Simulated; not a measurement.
**CoTe2 (1T sheet): how robust is the cRPA U?**

Wanted: the sensitivity and cost of U and J for CoTe2 (1T sheet).

Calculated with an electronic-structure code; constrained RPA on PBEsol, plane waves, PAW.

Most raw output is cut from this account.

## 1. The structure

The cell holds 3 atoms: 1 Co and 2 Te. Cell: a = 3.597 Å, b = 3.597 Å, c = 30.253 Å, α = 90.0°, β = 90.0°, γ = 120.0°. Vacuum lies along c.

As a file:

```cif
data_structure
_symmetry_space_group_name_H-M 'P 1'
_symmetry_Int_Tables_number 1
_cell_length_a 3.5973
_cell_length_b 3.5973
_cell_length_c 30.2531
_cell_angle_alpha 90.000
_cell_angle_beta 90.000
_cell_angle_gamma 120.000
_cell_volume 339.04
loop_
_atom_site_label
_atom_site_type_symbol
_atom_site_fract_x
_atom_site_fract_y
_atom_site_fract_z
_atom_site_occupancy
Co1 Co 0.00000 0.00000 0.31776 1
Te2 Te 0.33333 0.66667 0.36456 1
Te3 Te 0.66667 0.33333 0.27096 1
```

The structure was relaxed with PBEsol. The structure was generated from a model, not taken from a measurement. The runs that relaxed it are not among those shown. The program's search for lower electronic states was switched off, so nothing shows that the state found is the lowest. Spin-orbit coupling is left out unless a step names it. The default PAW set here is soft_2. Its files were made with PBE. The Coulomb interaction is cut off across the vacuum.

## 2. Base: Co t2g + anion p, bands v9 to v1, 6×6×1 mesh, medium accuracy

Constrained RPA screens the interaction with every transition except those inside the target bands, which a later many-body model would treat itself.

The input, input.yaml:

```yaml
crystal:
  lattice:
    - [2.54367978, 0.0, -2.54367978]
    - [-2.54367978, 2.54367978, 0.0]
    - [17.46662, 17.46662, 17.46662]
  atoms:
    - { symbol: Co, position: [0.0, 0.0, 0.3177617107] }
    - { symbol: Te, position: [0.3333333333, 0.6666666667, 0.3645594067] }
    - { symbol: Te, position: [0.6666666667, 0.3333333333, 0.2709640147] }
  periodic: [true, true, false]
kpoints:
  mp_grid: { grid: [6, 6, 1] }
hamiltonian:
  xc: pbesol
scf:
  occupations: { method: gaussian, width: 0.08 }
  n_extra_bands: 19
  max_iter: 150
  lower_state_search: "off"
output:
  crpa:
    kmesh: [6, 6, 1]
    target_bands: [v9, v1]
    projections:
      - { species: Co, l: d, shell: 3, orbitals: [dxz, dyz, dxy] }
      - { species: Te, l: p, shell: 5 }
  local_orbitals:
    kmesh: [12, 12, 1]
    orbitals:
      - { species: Co, l: d, shell: 3, orbitals: [dxz, dyz, dxy] }
      - { species: Te, l: p, shell: 5 }
    window: { bands: [v9, v1] }
    seedname: lo
```

Command:

```sh
> dft run input.yaml --threads 8 --pin off --max-ram 14745MiB --backend cpu --events-out ev --progress --plain --runs-dir out
```

Wall time 6.8 min (8 threads of Arm Neoverse V2, shared host); peak memory 3.1 GiB.

Numbers from this step:

```yaml
u: 3.173 eV
u_prime_inter_orbital: 2.038 eV
j: 0.5612 eV
bare_v: 21.76 eV
bare_j: 0.7821 eV
stated_bound_on_u: 0.007159 eV
u_over_bare_v: 0.1458
electrons_in_the_window: 17.00
head_of_the_constrained_inverse_dielectric_matrix: 0.4675
least_eigenvalue_of_the_projection_s_overlap: 0.2173
target_functions: 9
bands_in_the_sums: 50
r_m_s_miss_of_the_model_bands: 0.004699 eV
width_of_the_target_bands: 7.388 eV
weight_of_the_projected_orbitals_in_the_window: 0.9428
```

On the Co t2g shell, screening brings the on-site interaction from 21.8 eV down to U = 3.17 eV.

## 3. Changed: 3×3×1 mesh

input.yaml: that of step 2 with these lines changed.

```diff
@@ -21,3 +21,3 @@
   crpa:
-    kmesh: [6, 6, 1]
+    kmesh: [3, 3, 1]
     target_bands: [v9, v1]
@@ -26,8 +26 @@
       - { species: Te, l: p, shell: 5 }
-  local_orbitals:
-    kmesh: [12, 12, 1]
-    orbitals:
-      - { species: Co, l: d, shell: 3, orbitals: [dxz, dyz, dxy] }
-      - { species: Te, l: p, shell: 5 }
-    window: { bands: [v9, v1] }
-    seedname: lo
```

Run time: 48 s. Hardware: 8 threads; peak memory 2.9 GiB; 6 min of CPU time.

Numbers from this step:

```yaml
u: 3.502 eV
u_prime_inter_orbital: 2.358 eV
j: 0.5664 eV
bare_v: 21.80 eV
bare_j: 0.7819 eV
stated_bound_on_u: 0.01042 eV
u_over_bare_v: 0.1606
electrons_in_the_window: 17.00
head_of_the_constrained_inverse_dielectric_matrix: 0.5152
least_eigenvalue_of_the_projection_s_overlap: 0.2173
target_functions: 9
bands_in_the_sums: 50
width_of_the_target_bands: 7.388 eV
weight_of_the_projected_orbitals_in_the_window: 0.9428
```

On the Co t2g shell, screening brings the on-site interaction from 21.8 eV down to U = 3.50 eV.

## 4. Changed: sums over states

input.yaml: that of step 3 with these lines changed.

```diff
@@ -21,3 +21,3 @@
   crpa:
-    kmesh: [3, 3, 1]
+    kmesh: [6, 6, 1]
     target_bands: [v9, v1]
@@ -26 +26,4 @@
       - { species: Te, l: p, shell: 5 }
+    accuracy: sum_over_states
+    n_empty_bands: 100
+    ecut_chi: 70
```

Wall time 27 s (8 threads); peak memory 1.6 GiB.

This variant gives U = 3.62 eV against 3.17 eV. It is a finite sum over empty states with no bound on its error and stays out of the table below.

## 5. Changed: accuracy high

input.yaml: that of step 4 with these lines changed.

```diff
@@ -26,4 +26,2 @@
       - { species: Te, l: p, shell: 5 }
-    accuracy: sum_over_states
-    n_empty_bands: 100
-    ecut_chi: 70
+    accuracy: high
```

Elapsed: 10 min, on 8 threads; peak memory 3.3 GiB; 81 min of CPU time.

Numbers from this step:

* U: 3.174 eV
* U prime (inter-orbital): 2.039 eV
* J: 0.5613 eV
* bare V: 21.76 eV
* bare J: 0.7821 eV
* stated bound on U: 3.96e-4 eV
* U over bare V: 0.1459
* electrons in the window: 17.00
* head of the constrained inverse dielectric matrix: 0.4675
* least eigenvalue of the projection's overlap: 0.2173
* target functions: 9
* bands in the sums: 50
* width of the target bands: 7.388 eV
* weight of the projected orbitals in the window: 0.9428

On the Co t2g shell, screening brings the on-site interaction from 21.8 eV down to U = 3.17 eV.

## 6. Changed: spin-orbit coupling, which the program doesn't serve

This step: constrained RPA on PBEsol with spin-orbit coupling, plane waves, PAW.

input.yaml: that of step 5 with these lines changed.

```diff
@@ -19,2 +19,5 @@
   lower_state_search: "off"
+magnetization:
+  noncollinear: true
+  spin_orbit: true
 output:
@@ -26,2 +29 @@
       - { species: Te, l: p, shell: 5 }
-    accuracy: high
```

Wall time 0.02 s (8 threads); peak memory 0.034 GiB.

The input was rejected at the start.

The program's message: “Error: output.crpa with magnetization.noncollinear: true — the cRPA pipeline runs scalar-band solve channels only (unpolarised or collinear) — spinor oscillator elements are not implemented; use a col …”

The fault put into this input: spin-orbit coupling, which the program doesn't serve.

## 7. Side by side

Times are wall times on 8 threads of Arm Neoverse V2, shared host, good to a factor of about two.

| run | bare V (eV) | U (eV) | J (eV) | bound on U (eV) | width (eV) | time |
| --- | --- | --- | --- | --- | --- | --- |
| target window | 21.76 | 3.173 | 0.561 | 0.0072 | 7.39 | 6.8 min |
| 3×3×1 mesh | 21.80 | 3.502 | 0.566 | 0.0104 | 7.39 | 48 s |
| accuracy high | 21.76 | 3.174 | 0.561 | 0.0004 | 7.39 | 10 min |

## 8. Results

```yaml
target_window: U 3.17 eV, J 0.56 eV
3x3x1_mesh: U 3.50 eV, J 0.57 eV
accuracy_high: U 3.17 eV, J 0.56 eV
```

What this shows: 3×3×1 mesh moves U by +0.33 eV at 0.12 times the time. Accuracy high moves U by +0.001 eV (within the solver's bounds, for the mean over orbitals). The printed bound covers the solver alone, not the mesh, and no denser mesh than the base was run. The parent state is non-magnetic and the interaction static (zero frequency); U depends on the window and the orbitals, so it belongs to this model alone. A window that holds the anion p bands defines a model with explicit ligands; its U belongs to that model and is not the U of DFT+U.

[Paths, hosts, dates, memory and timing lines, banners, echoed tables and standing remarks are left out of the program output.]

[Logs are printed without paths, hosts, clocks, repeated set-up lines and the standing remarks that a program may print on its own settings, such as how far it seeks lower states.]

[Runs of the session that timed out or met a known fault of the program may be left out.]

[Hosts, paths, dates, database ids (printed as entryN), source tags and the programs' standing remarks are cut or masked in the printed files.]
